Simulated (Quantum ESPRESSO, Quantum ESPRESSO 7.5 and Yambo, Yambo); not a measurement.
# Quasiparticle gap of SnSeS (1T monolayer (Janus)) in Yambo

Wanted: ground state, empty states, screening and self-energy for SnSeS (1T monolayer (Janus)).

Calculated with Quantum ESPRESSO 7.5 and Yambo 5.3.0; PBE and many-body steps on it, plane waves.

## Step 1: Starting point

The cell holds 3 atoms: 1 Sn, 1 S and 1 Se. Its edges and angles: a = 3.789 Å, b = 3.789 Å, c = 15.000 Å, α = 90.0°, β = 90.0°, γ = 120.0°. Vacuum lies along c.

The structure was relaxed with PBE. The runs that relaxed it are not among those shown.

## Step 2: Ground state

This step: Quantum ESPRESSO 7.5; DFT, PBE, plane waves, norm-conserving pseudopotentials.

The ground-state density comes first.

Input file pw.in:

```
&control
  calculation = 'scf'
  prefix = 'x'
  outdir = 'o'
  pseudo_dir = 'pseudo'
/
&system
  ibrav = 0
  nat = 3
  ntyp = 3
  ecutwfc = 78.0
  nbnd = 23
  force_symmorphic = .true.
/
&electrons
  conv_thr = 1e-10
  electron_maxstep = 80
  mixing_beta = 0.5
/
ATOMIC_SPECIES
  Sn 118.71 Sn.upf
  S 32.06 S.upf
  Se 78.971 Se.upf
CELL_PARAMETERS angstrom
  3.7894679122 -0.0000000001 0.0000000000
  -1.8947339561 3.2817754788 0.0000000000
  0.0000000000 0.0000000000 15.0000000000
ATOMIC_POSITIONS crystal
  Sn 0.0000000000 0.0000000000 0.5034423739
  S 0.3333333333 0.6666666667 0.6008067971
  Se 0.6666666667 0.3333333333 0.3957508290
K_POINTS automatic
  9 9 1 0 0 0
```

Command:

```bash
OMP_NUM_THREADS=1 mpirun -n 4 pw.x -nk 4 -in pw.in > pw.out
```

Output:

```text
Program PWSCF v.7.5 starts

     This program is part of the open-source Quantum ESPRESSO suite
     for quantum simulation of materials; please cite
         "P. Giannozzi et al., J. Phys.:Condens. Matter 21 395502 (2009);
         "P. Giannozzi et al., J. Phys.:Condens. Matter 29 465901 (2017);
         "P. Giannozzi et al., J. Chem. Phys. 152 154105 (2020);
     in publications or presentations arising from this work. More details at
     Message from routine setup:
     using ibrav=0 with symmetry is DISCOURAGED, use correct ibrav instead

     G-vector sticks info

     bravais-lattice index     =            0
     lattice parameter (alat)  =       7.1611  a.u.
     unit-cell volume          =    1258.8528 (a.u.)^3
     number of atoms/cell      =            3
     number of atomic types    =            3
     number of electrons       =        36.00
     number of Kohn-Sham states=           23
     kinetic-energy cutoff     =      78.0000  Ry
     charge density cutoff     =     312.0000  Ry
     scf convergence threshold =      1.0E-10
     mixing beta               =       0.5000
     number of iterations used =            8  plain     mixing
     Exchange-correlation= PBE
                           (   1   4   3   4   0   0   0)

     celldm(1)=   7.161057  celldm(2)=   0.000000  celldm(3)=   0.000000
     celldm(4)=   0.000000  celldm(5)=   0.000000  celldm(6)=   0.000000

     crystal axes: (cart. coord. in units of alat)
               a(1) = (   1.000000  -0.000000   0.000000 )
               a(2) = (  -0.500000   0.866025   0.000000 )
               a(3) = (   0.000000   0.000000   3.958339 )

     reciprocal axes: (cart. coord. in units 2 pi/alat)
               b(1) = (  1.000000  0.577350 -0.000000 )
               b(2) = (  0.000000  1.154701 -0.000000 )
               b(3) = ( -0.000000 -0.000000  0.252631 )
     Pseudo is Norm-conserving + core correction, Zval = 14.0
     Generated using ONCVPSP code by D. R. Hamann
     Using radial grid of 1628 points,  6 beta functions with:
     Pseudo is Norm-conserving + core correction, Zval =  6.0
     Generated using ONCVPSP code by D. R. Hamann
     Using radial grid of 1146 points,  6 beta functions with:
     Pseudo is Norm-conserving + core correction, Zval = 16.0
     Generated using ONCVPSP code by D. R. Hamann
     Using radial grid of 1214 points,  6 beta functions with:
     Sn               14.00   118.71000     Sn( 1.00)
     S                 6.00    32.06000     S ( 1.00)
     Se               16.00    78.97100     Se( 1.00)

      6 Sym. Ops. (no inversion) found

   Cartesian axes

     site n.     atom                  positions (alat units)
         1        Sn     tau(   1) = (   0.0000000   0.0000000   1.9927958  )
         2        S      tau(   2) = (  -0.0000000   0.5773503   2.3781972  )
         3        Se     tau(   3) = (   0.5000000   0.2886751   1.5665161  )

     number of k points=    12
                       cart. coord. in units 2pi/alat
        k(    1) = (   0.0000000   0.0000000   0.0000000), wk =   0.0246914
        k(    2) = (   0.0000000   0.1283001   0.0000000), wk =   0.1481481
        k(    3) = (   0.0000000   0.2566001   0.0000000), wk =   0.1481481
        k(    4) = (   0.0000000   0.3849002   0.0000000), wk =   0.1481481
        k(    5) = (   0.0000000   0.5132002   0.0000000), wk =   0.1481481
        k(    6) = (   0.1111111   0.1924501   0.0000000), wk =   0.1481481
        k(    7) = (   0.1111111   0.3207501   0.0000000), wk =   0.2962963
        k(    8) = (   0.1111111   0.4490502   0.0000000), wk =   0.2962963
        k(    9) = (   0.1111111   0.5773503   0.0000000), wk =   0.1481481
        k(   10) = (   0.2222222   0.3849002   0.0000000), wk =   0.1481481
        k(   11) = (   0.2222222   0.5132002   0.0000000), wk =   0.2962963
        k(   12) = (   0.3333333   0.5773503   0.0000000), wk =   0.0493827

     Dense  grid:   116949 G-vectors     FFT dimensions: (  45,  45, 160)

     Initial potential from superposition of free atoms

     starting charge      35.9984, renormalised to      36.0000
     Starting wfcs are   22 randomized atomic wfcs +    1 random wfcs

     per-process dynamical memory:    88.1 Mb

     Self-consistent Calculation

     iteration #  1     ecut=    78.00 Ry     beta= 0.50

     Threshold (ethr) on eigenvalues was too large:
     Diagonalizing with lowered threshold

     total energy              =    -422.20600425 Ry
     estimated scf accuracy    <       0.11145332 Ry

     iteration #  2     ecut=    78.00 Ry     beta= 0.50

     total energy              =    -422.22195607 Ry
     estimated scf accuracy    <       0.04693495 Ry

     iteration #  3     ecut=    78.00 Ry     beta= 0.50

     total energy              =    -422.22887416 Ry
     estimated scf accuracy    <       0.03267191 Ry

     iteration #  4     ecut=    78.00 Ry     beta= 0.50

     total energy              =    -422.23415306 Ry
     estimated scf accuracy    <       0.00552271 Ry

     iteration #  5     ecut=    78.00 Ry     beta= 0.50

     total energy              =    -422.23487464 Ry
     estimated scf accuracy    <       0.00022098 Ry

     iteration #  6     ecut=    78.00 Ry     beta= 0.50

     total energy              =    -422.23489153 Ry
     estimated scf accuracy    <       0.00001204 Ry

     iteration #  7     ecut=    78.00 Ry     beta= 0.50

     total energy              =    -422.23489404 Ry
     estimated scf accuracy    <       0.00000090 Ry

     iteration #  8     ecut=    78.00 Ry     beta= 0.50

     total energy              =    -422.23489419 Ry
     estimated scf accuracy    <       0.00000025 Ry

     iteration #  9     ecut=    78.00 Ry     beta= 0.50

     total energy              =    -422.23489424 Ry
     estimated scf accuracy    <          6.0E-09 Ry

     iteration # 10     ecut=    78.00 Ry     beta= 0.50

     total energy              =    -422.23489424 Ry
     estimated scf accuracy    <          5.6E-09 Ry

     iteration # 11     ecut=    78.00 Ry     beta= 0.50

     total energy              =    -422.23489424 Ry
     estimated scf accuracy    <          4.1E-10 Ry

     iteration # 12     ecut=    78.00 Ry     beta= 0.50

     End of self-consistent calculation

          k = 0.0000 0.0000 0.0000 ( 14497 PWs)   bands (ev):

   -47.4393 -47.4393 -47.4036 -47.4036 -47.3914 -21.9613 -21.9613 -21.9311
   -21.9150 -21.9150 -14.2711 -12.8069  -6.1854  -1.8817  -1.7170  -1.7170
    -0.8328  -0.8328   0.8031   2.4430   3.9568   3.9568   4.9147

          k = 0.0000 0.1283 0.0000 ( 14609 PWs)   bands (ev):

   -47.4393 -47.4393 -47.4037 -47.4036 -47.3915 -21.9660 -21.9560 -21.9275
   -21.9186 -21.9150 -14.1506 -12.7245  -6.2294  -2.4893  -1.9701  -1.8304
    -1.5074  -0.8486   1.2891   3.0404   3.8337   4.2279   5.1948

          k = 0.0000 0.2566 0.0000 ( 14599 PWs)   bands (ev):

   -47.4393 -47.4391 -47.4037 -47.4037 -47.3914 -21.9801 -21.9446 -21.9282
   -21.9156 -21.9131 -13.8046 -12.5138  -6.4866  -3.7061  -2.5028  -2.4703
    -1.6802  -0.9582   1.2636   3.3426   4.6874   4.7582   5.5031

          k = 0.0000 0.3849 0.0000 ( 14642 PWs)   bands (ev):

     [... further k-points ...]

     highest occupied, lowest unoccupied level (ev):    -0.8328    0.1819

!    total energy              =    -422.23489424 Ry
     estimated scf accuracy    <          1.6E-11 Ry

     The total energy is the sum of the following terms:
     one-electron contribution =   -1074.18954492 Ry
     hartree contribution      =     540.83521426 Ry
     xc contribution           =     -98.87587747 Ry
     ewald contribution        =     209.99531389 Ry

     convergence has been achieved in  12 iterations

     XML data file, charge density, pseudopotentials, collected wavefunctions

=------------------------------------------------------------------------------=
   JOB DONE.
=------------------------------------------------------------------------------=
```

Run time: 27 s. Hardware: 4 MPI ranks of Arm Neoverse V1, shared host; peak memory 0.61 GiB.

Numbers from this step:

| Quantity | Value |
| --- | --- |
| total energy | -5744.7984 eV |
| gap | 1.015 eV |
| k of the valence top | 0, 0, 0 |
| k of the conduction bottom | 0, 0.4444, 0 |
| least direct gap | 1.399 eV |

The gap is indirect, with the least direct gap 0.38 eV higher.

## Step 3: Bands along the symmetry lines

Levels along a band path, at the cheap level, show where the edges lie and whether the meshes to come will hold them.

Input file pw.in:

```
&control
  calculation = 'bands'
  prefix = 'x'
  outdir = 'o'
  pseudo_dir = 'pseudo'
/
&system
  ibrav = 0
  nat = 3
  ntyp = 3
  ecutwfc = 78.0
  nbnd = 24
  force_symmorphic = .true.
/
&electrons
  conv_thr = 1e-9
  electron_maxstep = 80
  diago_full_acc = .true.
  diago_thr_init = 5e-6
/
ATOMIC_SPECIES
  Sn 118.71 Sn.upf
  S 32.06 S.upf
  Se 78.971 Se.upf
CELL_PARAMETERS angstrom
  3.7894679122 -0.0000000001 0.0000000000
  -1.8947339561 3.2817754788 0.0000000000
  0.0000000000 0.0000000000 15.0000000000
ATOMIC_POSITIONS crystal
  Sn 0.0000000000 0.0000000000 0.5034423739
  S 0.3333333333 0.6666666667 0.6008067971
  Se 0.6666666667 0.3333333333 0.3957508290
K_POINTS crystal
  25
  0.00000000 0.00000000 0.00000000 1
  0.06250000 0.00000000 0.00000000 1
  0.12500000 0.00000000 0.00000000 1
  0.18750000 0.00000000 0.00000000 1
  0.25000000 0.00000000 0.00000000 1
  0.31250000 0.00000000 0.00000000 1
  0.37500000 0.00000000 0.00000000 1
  0.43750000 0.00000000 0.00000000 1
  0.50000000 0.00000000 0.00000000 1
  0.47916667 0.04166667 0.00000000 1
  0.45833333 0.08333333 0.00000000 1
  0.43750000 0.12500000 0.00000000 1
  0.41666666 0.16666666 0.00000000 1
  0.39583333 0.20833333 0.00000000 1
  0.37500000 0.25000000 0.00000000 1
  0.35416666 0.29166666 0.00000000 1
  0.33333333 0.33333333 0.00000000 1
  0.29166666 0.29166666 0.00000000 1
  0.25000000 0.25000000 0.00000000 1
  0.20833333 0.20833333 0.00000000 1
  0.16666666 0.16666666 0.00000000 1
  0.12500000 0.12500000 0.00000000 1
  0.08333333 0.08333333 0.00000000 1
  0.04166667 0.04166667 0.00000000 1
  0.00000000 0.00000000 0.00000000 1
```

Output:

```text
[banner, memory and clock lines left out]
Program PWSCF v.7.5 starts

     Atomic positions and unit cell read from directory:
     o/x.save/

     Message from routine setup:
     using ibrav=0 with symmetry is DISCOURAGED, use correct ibrav instead

     G-vector sticks info

     bravais-lattice index     =            0
     lattice parameter (alat)  =       7.1611  a.u.
     unit-cell volume          =    1258.8528 (a.u.)^3
     number of atoms/cell      =            3
     number of atomic types    =            3
     number of electrons       =        36.00
     number of Kohn-Sham states=           24
     kinetic-energy cutoff     =      78.0000  Ry
     charge density cutoff     =     312.0000  Ry
     Exchange-correlation= PBE
                           (   1   4   3   4   0   0   0)

     celldm(1)=   7.161057  celldm(2)=   0.000000  celldm(3)=   0.000000
     celldm(4)=   0.000000  celldm(5)=   0.000000  celldm(6)=   0.000000

     crystal axes: (cart. coord. in units of alat)
               a(1) = (   1.000000  -0.000000   0.000000 )
               a(2) = (  -0.500000   0.866025   0.000000 )
               a(3) = (   0.000000   0.000000   3.958339 )

     reciprocal axes: (cart. coord. in units 2 pi/alat)
               b(1) = (  1.000000  0.577350 -0.000000 )
               b(2) = (  0.000000  1.154701 -0.000000 )
               b(3) = ( -0.000000 -0.000000  0.252631 )
     Pseudo is Norm-conserving + core correction, Zval = 14.0
     Generated using ONCVPSP code by D. R. Hamann
     Using radial grid of 1628 points,  6 beta functions with:
     Pseudo is Norm-conserving + core correction, Zval =  6.0
     Generated using ONCVPSP code by D. R. Hamann
     Using radial grid of 1146 points,  6 beta functions with:
     Pseudo is Norm-conserving + core correction, Zval = 16.0
     Generated using ONCVPSP code by D. R. Hamann
     Using radial grid of 1214 points,  6 beta functions with:
     Sn               14.00   118.71000     Sn( 1.00)
     S                 6.00    32.06000     S ( 1.00)
     Se               16.00    78.97100     Se( 1.00)

      6 Sym. Ops. (no inversion) found

   Cartesian axes

     site n.     atom                  positions (alat units)
         1        Sn     tau(   1) = (   0.0000000   0.0000000   1.9927958  )
         2        S      tau(   2) = (  -0.0000000   0.5773503   2.3781972  )
         3        Se     tau(   3) = (   0.5000000   0.2886751   1.5665161  )

     number of k points=    25
                       cart. coord. in units 2pi/alat
        k(    1) = (   0.0000000   0.0000000   0.0000000), wk =   0.0800000
        k(    2) = (   0.0625000   0.0360844   0.0000000), wk =   0.0800000
        k(    3) = (   0.1250000   0.0721688   0.0000000), wk =   0.0800000
[...]
[... 13 further rows ...]
        k(   24) = (   0.0416667   0.0721688   0.0000000), wk =   0.0800000
        k(   25) = (   0.0000000   0.0000000   0.0000000), wk =   0.0800000

     Dense  grid:   116949 G-vectors     FFT dimensions: (  45,  45, 160)

     The potential is recalculated from file :
     o/x.save/charge-density

     Starting wfcs are   22 randomized atomic wfcs +    2 random wfcs

     Band Structure Calculation

     End of band structure calculation

          k = 0.0000 0.0000 0.0000 ( 14497 PWs)   bands (ev):

   -47.4393 -47.4393 -47.4036 -47.4036 -47.3915 -21.9614 -21.9614 -21.9312
   -21.9150 -21.9150 -14.2711 -12.8069  -6.1854  -1.8817  -1.7170  -1.7170
    -0.8328  -0.8328   0.8030   2.4429   3.9568   3.9568   4.9147   5.3117

          k = 0.0625 0.0361 0.0000 ( 14597 PWs)   bands (ev):

[...]
k = 0.1250 0.0722 0.0000 ( 14619 PWs)   bands (ev):

[...]
k = 0.0417 0.0722 0.0000 ( 14596 PWs)   bands (ev):

[...]
k = 0.0000 0.0000 0.0000 ( 14497 PWs)   bands (ev):

[...]
-21.9150 -21.9150 -14.2711 -12.8069  -6.1854  -1.8817  -1.7170  -1.7170
    -0.8328  -0.8328   0.8030   2.4429   3.9568   3.9568   4.9147   5.3117

     XML data file, pseudopotentials, collected wavefunctions
```

The job ended after 16 s (4 MPI ranks; peak memory 0.48 GiB).

This step gave:

```
gap                        : 0.9559 eV
k of the valence top       : 0, 0, 0
k of the conduction bottom : 0.5, 0, 0
least direct gap           : 1.354 eV
```

The gap is 0.956 eV, −0.059 eV from the run before at this level.

Electronic bands along the path, in eV, zero at the top of the highest filled band:

```csv
point,band 15,band 16,band 17,band 18,band 19,band 20,band 21,band 22
Γ,-0.88,-0.88,0.00,0.00,1.64,3.28,4.79,4.79
halfway,-1.86,-1.76,-0.81,-0.16,1.95,4.25,5.65,5.70
M,-2.37,-2.22,-0.71,-0.40,0.96,4.26,5.71,5.92
halfway,-3.14,-2.49,-0.89,-0.67,1.69,5.26,5.53,5.97
K,-3.52,-3.23,-0.91,-0.77,2.00,5.47,5.58,6.70
halfway,-2.80,-1.50,-0.95,-0.49,2.24,4.91,5.21,5.80
Γ,-0.88,-0.88,0.00,0.00,1.64,3.28,4.79,4.79
```

## Step 4: Empty states on the mesh, 6×6×1 mesh, 105 bands

The sums over transitions need many empty states on a uniform mesh; this step solves for them.

Input file pw.in:

```
&control
  calculation = 'nscf'
  prefix = 'x'
  outdir = 'o'
  pseudo_dir = 'pseudo'
/
&system
  ibrav = 0
  nat = 3
  ntyp = 3
  ecutwfc = 78.0
  nbnd = 105
  force_symmorphic = .true.
/
&electrons
  conv_thr = 1e-9
  electron_maxstep = 80
  diago_full_acc = .true.
  diago_thr_init = 5e-6
/
ATOMIC_SPECIES
  Sn 118.71 Sn.upf
  S 32.06 S.upf
  Se 78.971 Se.upf
CELL_PARAMETERS angstrom
  3.7894679122 -0.0000000001 0.0000000000
  -1.8947339561 3.2817754788 0.0000000000
  0.0000000000 0.0000000000 15.0000000000
ATOMIC_POSITIONS crystal
  Sn 0.0000000000 0.0000000000 0.5034423739
  S 0.3333333333 0.6666666667 0.6008067971
  Se 0.6666666667 0.3333333333 0.3957508290
K_POINTS automatic
  6 6 1 0 0 0
```

Output:

```text
[banner, memory and clock lines left out]
Program PWSCF v.7.5 starts

     Atomic positions and unit cell read from directory:
     o/x.save/

     Message from routine setup:
     using ibrav=0 with symmetry is DISCOURAGED, use correct ibrav instead

     G-vector sticks info

     bravais-lattice index     =            0
     lattice parameter (alat)  =       7.1611  a.u.
     unit-cell volume          =    1258.8528 (a.u.)^3
     number of atoms/cell      =            3
     number of atomic types    =            3
     number of electrons       =        36.00
     number of Kohn-Sham states=          105
     kinetic-energy cutoff     =      78.0000  Ry
     charge density cutoff     =     312.0000  Ry
     Exchange-correlation= PBE
                           (   1   4   3   4   0   0   0)

     celldm(1)=   7.161057  celldm(2)=   0.000000  celldm(3)=   0.000000
     celldm(4)=   0.000000  celldm(5)=   0.000000  celldm(6)=   0.000000

     crystal axes: (cart. coord. in units of alat)
               a(1) = (   1.000000  -0.000000   0.000000 )
               a(2) = (  -0.500000   0.866025   0.000000 )
               a(3) = (   0.000000   0.000000   3.958339 )

     reciprocal axes: (cart. coord. in units 2 pi/alat)
               b(1) = (  1.000000  0.577350 -0.000000 )
               b(2) = (  0.000000  1.154701 -0.000000 )
               b(3) = ( -0.000000 -0.000000  0.252631 )
     Pseudo is Norm-conserving + core correction, Zval = 14.0
     Generated using ONCVPSP code by D. R. Hamann
     Using radial grid of 1628 points,  6 beta functions with:
     Pseudo is Norm-conserving + core correction, Zval =  6.0
     Generated using ONCVPSP code by D. R. Hamann
     Using radial grid of 1146 points,  6 beta functions with:
     Pseudo is Norm-conserving + core correction, Zval = 16.0
     Generated using ONCVPSP code by D. R. Hamann
     Using radial grid of 1214 points,  6 beta functions with:
     Sn               14.00   118.71000     Sn( 1.00)
     S                 6.00    32.06000     S ( 1.00)
     Se               16.00    78.97100     Se( 1.00)

      6 Sym. Ops. (no inversion) found

   Cartesian axes

     site n.     atom                  positions (alat units)
         1        Sn     tau(   1) = (   0.0000000   0.0000000   1.9927958  )
         2        S      tau(   2) = (  -0.0000000   0.5773503   2.3781972  )
         3        Se     tau(   3) = (   0.5000000   0.2886751   1.5665161  )

     number of k points=     7
                       cart. coord. in units 2pi/alat
        k(    1) = (   0.0000000   0.0000000   0.0000000), wk =   0.0555556
        k(    2) = (   0.0000000   0.1924501   0.0000000), wk =   0.3333333
        k(    3) = (   0.0000000   0.3849002   0.0000000), wk =   0.3333333
        k(    4) = (  -0.0000000  -0.5773503   0.0000000), wk =   0.1666667
        k(    5) = (   0.1666667   0.2886751   0.0000000), wk =   0.3333333
        k(    6) = (   0.1666667   0.4811252   0.0000000), wk =   0.6666667
        k(    7) = (   0.3333333   0.5773503   0.0000000), wk =   0.1111111

     Dense  grid:   116949 G-vectors     FFT dimensions: (  45,  45, 160)

     The potential is recalculated from file :
     o/x.save/charge-density

     Starting wfcs are   22 randomized atomic wfcs +   83 random wfcs

     Band Structure Calculation

     End of band structure calculation

          k = 0.0000 0.0000 0.0000 ( 14497 PWs)   bands (ev):

   -47.4393 -47.4393 -47.4036 -47.4036 -47.3915 -21.9614 -21.9614 -21.9312
   -21.9150 -21.9150 -14.2711 -12.8069  -6.1854  -1.8817  -1.7170  -1.7170
    -0.8328  -0.8328   0.8030   2.4429   3.9568   3.9568   4.9147   5.3117
[...]
34.6118

          k = 0.0000 0.1925 0.0000 ( 14623 PWs)   bands (ev):

[...]
35.2122

          k = 0.0000 0.3849 0.0000 ( 14642 PWs)   bands (ev):

[...]
30.5475  30.5674  30.8980  31.2945  31.4247  31.7293  32.1176  32.6805
    32.8221  33.2103  33.2914  33.5391  33.6563  33.7210  34.2392  34.3014
    34.5239

          k =-0.0000-0.5774 0.0000 ( 14660 PWs)   bands (ev):

     [... further k-points ...]

     highest occupied, lowest unoccupied level (ev):    -0.8328    0.1230

     XML data file, pseudopotentials, collected wavefunctions
```

Run time: 36 s. Hardware: 4 MPI ranks; peak memory 0.87 GiB; 2.4 min of CPU time.

This step gave:

```yaml
gap: 0.9559 eV
k_of_the_valence_top: 0, 0, 0
k_of_the_conduction_bottom: 0, -0.5, 0
least_direct_gap: 1.354 eV
k_points_computed: 7
lowest_point_of_the_top_converged_band_above_the_valence_top: 35.26 eV
```

On this mesh the gap is 0.956 eV.

[end of part 1 of 2]

[Paths, hosts, dates, memory and timing lines, banners, echoed tables and standing remarks are left out of the program output.]

[Logs are printed without paths, hosts, clocks, repeated set-up lines and the standing remarks that a program may print on its own settings, such as how far it seeks lower states.]

[Runs of the session that timed out or met a known fault of the program may be left out.]

[Hosts, paths, dates, database ids (printed as entryN), source tags and the programs' standing remarks are cut or masked in the printed files.]
